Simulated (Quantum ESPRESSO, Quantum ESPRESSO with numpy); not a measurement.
## Sr2TeSe (invented, alpha-NaFeO2 type): polar coupling, polarons and model mobilities

Wanted: Fröhlich constants, polaron energies and a first estimate of mobilities in Sr2TeSe (invented, alpha-NaFeO2 type). The cell was relaxed beforehand at this level; its volume lies 2.0 % under that of the starting entry.

Method: DFT PBE, scalar-relativistic, plane waves, GBRV ultrasoft pseudopotentials, in Quantum ESPRESSO 7.5.

### Step 1. Starting point

The structure is trigonal, space group R-3m (No. 166). The conventional cell has a = 4.594 Å, b = 4.594 Å, c = 22.598 Å, α = 90.00°, β = 90.00°, γ = 120.00°. Nearest to Se lie 6 Sr at 3.19 Å. Te has 6 Sr at 3.32 Å nearest. Nearest to Sr lie 3 Se at 3.19 Å and 3 Te at 3.32 Å. Farther neighbours and most contacts between anions are not listed.

### Step 2. Ground state

The self-consistent density of the unstrained cell, on which its band runs build.

Input file scf.in:

```
&CONTROL
  calculation = 'scf'
  prefix      = 'x'
  outdir      = './tmp'
  pseudo_dir  = './pseudo'
  tprnfor     = .true.
  tstress     = .true.
/
&SYSTEM
  ibrav       = 0
  nat         = 4
  ntyp        = 3
  ecutwfc     = 40.0
  ecutrho     = 240.0
  occupations = 'fixed'
  nbnd        = 18
/
&ELECTRONS
  conv_thr         = 1.0d-12
  mixing_beta      = 0.7
  electron_maxstep = 100
/
ATOMIC_SPECIES
 Se     78.9710  Se.upf
 Te    127.6000  Te.upf
 Sr     87.6200  Sr.upf
CELL_PARAMETERS angstrom
     2.297124873    1.326245664    7.532743540
    -2.297124873    1.326245664    7.532743540
     0.000000000   -2.652491327    7.532743540
ATOMIC_POSITIONS crystal
 Se     0.000000000   0.000000000   0.000000000
 Te     0.500000000   0.500000000   0.500000000
 Sr     0.255003890   0.255003890   0.255003890
 Sr     0.744996110   0.744996110   0.744996110
K_POINTS automatic
 6 6 6 0 0 0
```

On the command line:

```console
$ OMP_NUM_THREADS=1 mpirun -n 4 pw.x -nk 4 -in scf.in > scf.out
```

Log:

```text
Program PWSCF v.7.5

     This program is part of the open-source Quantum ESPRESSO suite
     for quantum simulation of materials; please cite
         "P. Giannozzi et al., J. Phys.:Condens. Matter 21 395502 (2009);
         "P. Giannozzi et al., J. Phys.:Condens. Matter 29 465901 (2017);
         "P. Giannozzi et al., J. Chem. Phys. 152 154105 (2020);
     in publications or presentations arising from this work. More details at

     Message from routine setup:
[...]
Computing stress (Cartesian axis) and pressure

     negative rho (up, down):  1.325E-01 0.000E+00
          total   stress  (Ry/bohr**3)                   (kbar)     P=       -0.03
  -0.00000017   0.00000000  -0.00000000           -0.02        0.00       -0.00
  -0.00000000  -0.00000017   0.00000000           -0.00       -0.02        0.00
  -0.00000000   0.00000000  -0.00000020           -0.00        0.00       -0.03

     Writing all to output data dir ./tmp/x.save/ :
     XML data file, charge density, pseudopotentials, collected wavefunctions

   JOB DONE.
[key lines of the parts left out:]
!    total energy              =    -210.94886396 Ry
convergence has been achieved in  14 iterations
```

Run time: 44 s. Hardware: 4 MPI ranks of Arm Neoverse V1, shared host; peak memory 0.17 GiB.

This step gave:

| Item | Value |
| --- | --- |
| free energy | -2870.1055 eV |
| energy per atom | -717.5264 eV |
| volume per atom | 34.42 Å³ |
| pressure | -0.002333 GPa |
| gap on the ground-state mesh | 1.800 eV |

At this level the gap is 1.80 eV on the k-mesh of the self-consistent run, which can miss the band edges.

### Step 3. Curvature at the band edges

Central differences along 13 directions give the curvature at each extremum. Two step lengths are used, which the caption names.

Input file bands.in:

```
&CONTROL
  verbosity = 'high'
  calculation = 'bands'
  prefix      = 'x'
  outdir      = './tmp'
  pseudo_dir  = './pseudo'
/
&SYSTEM
  nbnd = 26
  ibrav       = 0
  nat         = 4
  ntyp        = 3
  ecutwfc     = 40.0
  ecutrho     = 240.0
  occupations = 'fixed'
/
&ELECTRONS
  diago_full_acc = .true.
  diago_thr_init = 1.0d-9
  conv_thr         = 1.0d-12
  mixing_beta      = 0.7
  electron_maxstep = 100
/
ATOMIC_SPECIES
 Se     78.9710  Se.upf
 Te    127.6000  Te.upf
 Sr     87.6200  Sr.upf
CELL_PARAMETERS angstrom
     2.297124873    1.326245664    7.532743540
    -2.297124873    1.326245664    7.532743540
     0.000000000   -2.652491327    7.532743540
ATOMIC_POSITIONS crystal
 Se     0.000000000   0.000000000   0.000000000
 Te     0.500000000   0.500000000   0.500000000
 Sr     0.255003890   0.255003890   0.255003890
 Sr     0.744996110   0.744996110   0.744996110
K_POINTS crystal
 159
   0.000000000 -0.500000000 -0.500000000 1
   0.014623951 -0.514623951 -0.500000000 1
   0.008443142 -0.491556858 -0.516886284 1
   0.047954935 -0.452045065 -0.452045065 1
   0.016310898 -0.504370492 -0.511940406 1
   0.004370492 -0.516310898 -0.488059594 1
   0.044249955 -0.476431435 -0.466090740 1
  -0.023568565 -0.544249955 -0.533909260 1
      [... 151 more points cut here ...]
```

On the command line:

```console
$ OMP_NUM_THREADS=1 mpirun -n 4 pw.x -nk 4 -in bands.in > bands.out
```

Log:

```text
[banner, memory and clock lines left out]
Program PWSCF v.7.5

     Atomic positions and unit cell read from directory:
     ./tmp/x.save/

     Message from routine setup:
     using ibrav=0 with symmetry is DISCOURAGED, use correct ibrav instead

     G-vector sticks info

     bravais-lattice index     =            0
     lattice parameter (alat)  =      15.0916  a.u.
     unit-cell volume          =     929.2009 (a.u.)^3
     number of atoms/cell      =            4
     number of atomic types    =            3
     number of electrons       =        32.00
[...]
k = 0.9200 0.5018-0.3534 (  3987 PWs)   bands (ev):

[...]
k = 0.8691 0.5526-0.3534 (  3982 PWs)   bands (ev):

[...]
k = 0.8691 0.5018-0.3026 (  3971 PWs)   bands (ev):

[...]
11.9787  12.0278

     [... levels at further points cut ...]
          k = 0.0220-0.0220-0.0220 (  3975 PWs)   bands (ev):

[...]
-5.7942  -3.9254   2.7377   4.2354   4.2368   5.3802   5.5797   5.5902
     8.1034   9.0402   9.0551   9.0602   9.7643   9.7767   9.8055  10.8953
    11.2367  11.2548

     XML data file, pseudopotentials, collected wavefunctions
```

Elapsed: 2.4 min, on 4 MPI ranks; peak memory 0.12 GiB.

This step gave:

```
gap                             : 1.800 eV
least direct gap at the extrema : 2.425 eV
```

Principal masses from central differences at 0.008 and 0.03 1/Å; none where several bands meet, where no mass tensor could be fitted or where the gap at the point is too small for a parabola; 0.04 and 0.08 1/Å away from Γ, extrapolated to zero step, since the plane-wave count jumps with k. Band extrema:

| band | point | k1 | k2 | k3 | valleys in the zone | degeneracy | E - E_VBM (eV) | direct gap there (eV) | m1 (m_e) | m2 (m_e) | m3 (m_e) | DOS mass of one valley (m_e) | conductivity mass (m_e) | non-parabolicity (1/eV) |
| --- | --- | --- | --- | --- | --- | --- | --- | --- | --- | --- | --- | --- | --- | --- |
| conduction | F | 0 | -0.5 | 0.5 | 3 | 1 | 1.8 | 2.425 | 0.27 | 0.279 | 1.3 | 0.46 | 0.372 | - |
| conduction | Γ | 0 | 0 | 0 | 1 | 1 | 2.494 | 2.494 | 0.193 | 0.221 | 0.221 | 0.211 | 0.211 | - |
| valence | Γ | 0 | 0 | 0 | 1 | 2 | 0 | 2.494 | - | - | - | - | - | - |

The refined gap is 1.800 eV, within a few meV of the value on the ground-state mesh. Spin–orbit coupling is left out, and with these heavy atoms it can move the edges and change the masses.

### Step 4. Deformation potentials

Levels of different cells share no zero. Differences between bands need none; single edges are taken against the potential at the nuclei and a deep semicore band.

This step: DFT PBE, scalar-relativistic, plane waves, GBRV ultrasoft pseudopotentials (Quantum ESPRESSO with numpy post-processing).

This step gave:

* modulus for uniform scaling (Voigt): 36.4 GPa
* conduction volume potential: 5.148 eV, from the deepest semicore band
* valence volume potential: 2.68 eV, from the deepest semicore band
* longitudinal constants: 65.4, 65.4, 60.2 GPa, along x, y and z of the run's Cartesian frame, ions relaxed
* effective acoustic potentials: 5.15, 3.93 eV, electrons and holes, as the scattering model takes them: the volume part, with a shear part where a uniaxial potential or b and d were obtained; below cubic symmetry the r.m.s. over the strain directions that were run, each counted once
* bulk modulus: 36.4 GPa
* volume deformation potential of the gap: 2.468 eV, dE_gap/dlnV
* pressure coefficient of the gap: -68 meV/GPa

Central differences at +-0.01; hydro per unit volume strain; mean over a degenerate set; potential at the nuclei: smooth potential under a Gaussian of 0.2 Å, mean over atoms; neither reference gives absolute potentials. Deformation, by row:

```csv
strain,band,point,kx (Å⁻¹),ky (Å⁻¹),kz (Å⁻¹),"dE/d(strain), from the electrostatic potential at the nuclei (eV)",the same from the deepest semicore band (eV),lowest branch less the mean (eV),highest branch less the mean (eV)
hydro,conduction,F,-0.684,-0.395,0.278,3.819,5.148,-,-
hydro,conduction,Γ,0,0,0,-2.375,-1.046,-,-
hydro,valence,Γ,0,0,0,1.351,2.68,0,0
xx,conduction,F,-0.684,-0.395,0.278,3.901,5.233,-,-
xx,conduction,F,0,0.79,0.278,3.641,4.973,-,-
xx,conduction,Γ,0,0,0,-2.026,-0.694,-,-
xx,valence,Γ,0,0,0,0.212,1.544,-1.887,1.887
zz,conduction,F,-0.684,-0.395,0.278,3.823,5.149,-,-
zz,conduction,Γ,0,0,0,-3.069,-1.743,-,-
zz,valence,Γ,0,0,0,3.67,4.996,0,0
```

One per cent more volume, by uniform scaling, moves the gap of 1.80 eV by +25 meV.

### Step 5. Linear response at Γ

Polar scattering is set by the two dielectric constants and the longitudinal optical modes, which linear response at the zone centre gives.

This step: DFT PBE, scalar-relativistic, plane waves, GBRV ultrasoft pseudopotentials (Quantum ESPRESSO 7.5).

Input file ph.in:

```
phonons
&INPUTPH
  prefix = 'x'
  outdir = './tmp'
  fildyn = 'g.dyn'
  tr2_ph = 1.0d-16
  epsil  = .true.
/
0.000000000 0.000000000 0.000000000
```

scf.in is that of step 2.

On the command line:

```console
$ OMP_NUM_THREADS=1 mpirun -n 4 ph.x -nk 4 -in ph.in > ph.out
```

Log:

```text
[banner, memory and clock lines left out]
Program PHONON v.7.5

     ./tmp/x.save/

     IMPORTANT: XC functional enforced from input :
     Exchange-correlation= PBE
                           (   1   4   3   4   0   0   0)
     Any further DFT definition will be discarded
     Please, verify this is what you really want

     G-vector sticks info

     Check: negative core charge=   -0.000002

     negative rho (up, down):  1.325E-01 0.000E+00
     Reading collected, re-writing distributed wavefunctions in ./tmp/

     Number and degeneracy of irreps per q-point
[...]
**************************************************************************

     Mode symmetry, D_3d (-3m)  point group:

     freq (   1-   1) =         -3.1  [cm-1]   --> A_2u L_2'       I
     freq (   2-   3) =         -1.9  [cm-1]   --> E_u  L_3'       I
     freq (   4-   5) =         90.9  [cm-1]   --> E_g  L_3        R
     freq (   6-   7) =         92.5  [cm-1]   --> E_u  L_3'       I
     freq (   8-   8) =        116.7  [cm-1]   --> A_2u L_2'       I
     freq (   9-  10) =        117.9  [cm-1]   --> E_u  L_3'       I
     freq (  11-  11) =        123.2  [cm-1]   --> A_2u L_2'       I
     freq (  12-  12) =        151.6  [cm-1]   --> A_1g L_1        R
```

It took 23 min on 4 MPI ranks; peak memory 0.36 GiB; 1.6 h of CPU time.

ε∞:

```
5.74 0.00 0.00
0.00 5.74 0.00
0.00 0.00 5.61
```

Born charge (rows field, columns displacement), before the sum rule (e), principal values of the symmetric part by kind of site:

| atom | atoms with these values | low | middle | high | mean |
| --- | --- | --- | --- | --- | --- |
| Se1 | 1 | -2.52 | -2.52 | -2.52 | -2.52 |
| Te2 | 1 | -2.35 | -2.35 | -2.35 | -2.35 |
| Sr3 | 2 | 2.42 | 2.42 | 2.43 | 2.42 |

In full for Te2:

```
-2.35  0.00  0.00
 0.00 -2.35  0.00
 0.00  0.00 -2.35
```

Normalised displacements of the dynamical-matrix file; no sum rule. The modes at Γ (shares of kinetic energy by element, %):

```
mode  frequency (cm⁻¹)     symmetry  Se %  Te %  Sr %
   1              -3.1  A_2u L_2' I    21    33    46
   2              -1.9   E_u L_3' I    21    33    46
   3              -1.9   E_u L_3' I    21    33    46
   4              90.9    E_g L_3 R     0     0   100
   5              90.9    E_g L_3 R     0     0   100
   6              92.5   E_u L_3' I    41    55     4
   7              92.5   E_u L_3' I    41    55     4
   8             116.7  A_2u L_2' I     0    55    45
   9             117.9   E_u L_3' I    38    12    50
  10             117.9   E_u L_3' I    38    12    50
  11             123.2  A_2u L_2' I    79    11    10
  12             151.6   A_1g L_1 R     0     0   100
```

Displacements in mode 4 (90.9 cm⁻¹), the largest set to 1:
```
Se1  0.00  0.00  0.00
Te2  0.00  0.00  0.00
Sr3  1.00  0.00  0.00
Sr4 -1.00  0.00  0.00
```

Displacements in mode 12 (151.6 cm⁻¹), the largest set to 1:
```
Se1  0.00  0.00  0.00
Te2  0.00  0.00  0.00
Sr3  0.00  0.00 -1.00
Sr4  0.00  0.00  1.00
```

The principal values of the ε∞ are 5.61, 5.74 and 5.74. Mean Born charge (rows field, columns displacement), before the sum rule: Se1 -2.52, Te2 -2.35, Sr3 2.42 e.

### Step 6. dynmat.x

The dynamical matrix is diagonalised with the sum rule, and the modes' dipoles give the ionic part of the static constant.

Input file dynmat.in:

```
&INPUT
  fildyn = 'g.dyn'
  asr    = 'simple'
  fileig = 'dynmat.eig'
  lperm  = .true.
/
```

On the command line:

```console
$ dynmat.x -in dynmat.in > dynmat.out
```

Log:

```text
[banner, memory and clock lines left out]
Program DYNMAT v.7.5

     Reading Dynamical Matrix from file g.dyn
     ...Force constants read
     ...epsilon and Z* read
     A direction for q was not specified:TO-LO splitting will be absent

     Polarizability (A^3 units)
     multiply by 0.389783 for Clausius-Mossotti correction
        51.957699    0.000000    0.000000
         0.000000   51.957699   -0.000000
         0.000000   -0.000000   50.470154

     IR activities are in (D/A)^2/amu units

# mode   [cm-1]    [THz]      IR
    1     -0.00   -0.0000    0.0000
[...]
freq (    8) =       3.497515 [THz] =     116.664531 [cm-1]
[...]
freq (    9) =       3.533994 [THz] =     117.881345 [cm-1]
[...]
freq (   10) =       3.533994 [THz] =     117.881345 [cm-1]
[...]
freq (   11) =       3.697720 [THz] =     123.342646 [cm-1]
[...]
freq (   12) =       4.543386 [THz] =     151.551035 [cm-1]
[...]
(  0.000000   0.000000     0.000000   0.000000    -0.707107   0.000000   )
 (  0.000000   0.000000     0.000000   0.000000     0.707107   0.000000   )
 **************************************************************************
```

It took 0.46 s on 1 thread; peak memory 0.18 GiB.

Unit eigenvectors of the mass-weighted matrix after the sum rule; no LO-TO term. The modes at Γ (shares of kinetic energy by element, %):

```
mode  frequency (cm⁻¹)     symmetry  Se %  Te %  Sr %
   1               0.0  A_2u L_2' I    21    33    46
   2               0.0   E_u L_3' I    21    33    46
   3               0.0   E_u L_3' I    21    33    46
   4              90.8    E_g L_3 R     0     0   100
   5              90.8    E_g L_3 R     0     0   100
   6              92.6   E_u L_3' I    41    55     4
   7              92.6   E_u L_3' I    41    55     4
   8             116.7  A_2u L_2' I     0    55    45
   9             117.9   E_u L_3' I    38    12    50
  10             117.9   E_u L_3' I    38    12    50
  11             123.3  A_2u L_2' I    79    11    10
  12             151.6   A_1g L_1 R     0     0   100
```

Each mode apart, no LO-TO term. Lines of the infrared spectrum (strongest = 100):

| position (cm⁻¹) | lines merged | label | IR intensity, relative |
| --- | --- | --- | --- |
| 91 | 2 | E_g L_3 R | 0.0 |
| 93 | 2 | E_u L_3' I | 0.9 |
| 117 | 1 | A_2u L_2' I | 33 |
| 118 | 2 | E_u L_3' I | 100 |
| 123 | 1 | A_2u L_2' I | 17 |
| 152 | 1 | A_1g L_1 R | 0.0 |

ε₀ (ions relaxed, fixed cell):

```
12.40  0.00  0.00
 0.00 12.40  0.00
 0.00  0.00 12.15
```

The highest mode in this list at Γ, 151.6 cm⁻¹, is mostly motion of Sr (100 % of the kinetic energy). The strongest infrared line lies at 118 cm⁻¹ (E_u L_3' I), followed by 117 (A_2u L_2' I) and 123 (A_2u L_2' I).

### Step 7. Zone-centre modes with the field of longitudinal waves

Input file dynmat.in:

```
&INPUT
  fildyn = 'g.dyn'
  asr    = 'simple'
  fileig = 'dynmat.eig'
  q(1)   = 1.0
  q(2)   = 0.0
  q(3)   = 0.0
/
```

On the command line:

```console
$ dynmat.x -in dynmat.in > dynmat.out
```

Log:

```text
[banner, memory and clock lines left out]
Program DYNMAT v.7.5

     Reading Dynamical Matrix from file g.dyn
     ...Force constants read
     ...epsilon and Z* read

     Polarizability (A^3 units)
     multiply by 0.389783 for Clausius-Mossotti correction
        51.957699    0.000000    0.000000
         0.000000   51.957699   -0.000000
         0.000000   -0.000000   50.470154

     IR activities are in (D/A)^2/amu units

# mode   [cm-1]    [THz]      IR
    1     -0.00   -0.0000    0.0000
    2      0.00    0.0000    0.0000
    3      0.00    0.0000    0.0000
[...]
freq (    8) =       3.497515 [THz] =     116.664531 [cm-1]
[...]
freq (    9) =       3.533994 [THz] =     117.881345 [cm-1]
[...]
freq (   10) =       3.697720 [THz] =     123.342646 [cm-1]
[...]
freq (   11) =       4.543386 [THz] =     151.551035 [cm-1]
[...]
freq (   12) =       5.183787 [THz] =     172.912515 [cm-1]
[...]
(  0.511939   0.000000     0.000000   0.000000     0.000000   0.000000   )
 (  0.511939   0.000000    -0.000000   0.000000    -0.000000   0.000000   )
 **************************************************************************
```

Wall time 0.46 s (1 thread); peak memory 0.18 GiB.

### Step 8. Zone-centre modes with the field of longitudinal waves

Input file dynmat.in:

```
&INPUT
  fildyn = 'g.dyn'
  asr    = 'simple'
  fileig = 'dynmat.eig'
  q(1)   = 0.0
  q(2)   = 0.0
  q(3)   = 1.0
/
```

On the command line:

```console
$ dynmat.x -in dynmat.in > dynmat.out
```

Log:

```text
[banner, memory and clock lines left out]
Program DYNMAT v.7.5

     Reading Dynamical Matrix from file g.dyn
     ...Force constants read
     ...epsilon and Z* read

     Polarizability (A^3 units)
     multiply by 0.389783 for Clausius-Mossotti correction
        51.957699    0.000000    0.000000
         0.000000   51.957699   -0.000000
         0.000000   -0.000000   50.470154

     IR activities are in (D/A)^2/amu units

# mode   [cm-1]    [THz]      IR
    1      0.00    0.0000    0.0000
    2      0.00    0.0000    0.0000
    3      0.00    0.0000    0.0000
[...]
freq (    8) =       3.533994 [THz] =     117.881345 [cm-1]
[...]
freq (    9) =       3.533994 [THz] =     117.881345 [cm-1]
[...]
freq (   10) =       3.626780 [THz] =     120.976373 [cm-1]
[...]
freq (   11) =       4.543386 [THz] =     151.551035 [cm-1]
[...]
freq (   12) =       5.248877 [THz] =     175.083703 [cm-1]
[...]
(  0.000000   0.000000    -0.000000   0.000000     0.507508   0.000000   )
 (  0.000000   0.000000    -0.000000   0.000000     0.507508   0.000000   )
 **************************************************************************
```

It took 0.46 s on 1 thread; peak memory 0.18 GiB.

(Part 1 of 2 ends here.)

[Launcher and loader lines and one remark on files are left out of these logs.]

[Logs are printed without paths, hosts, clocks, repeated set-up lines and the standing remarks that a program may print on its own settings, such as how far it seeks lower states.]

[Hosts, paths, dates, database ids (printed as entryN), source tags and the programs' standing remarks are cut or masked in the printed files.]
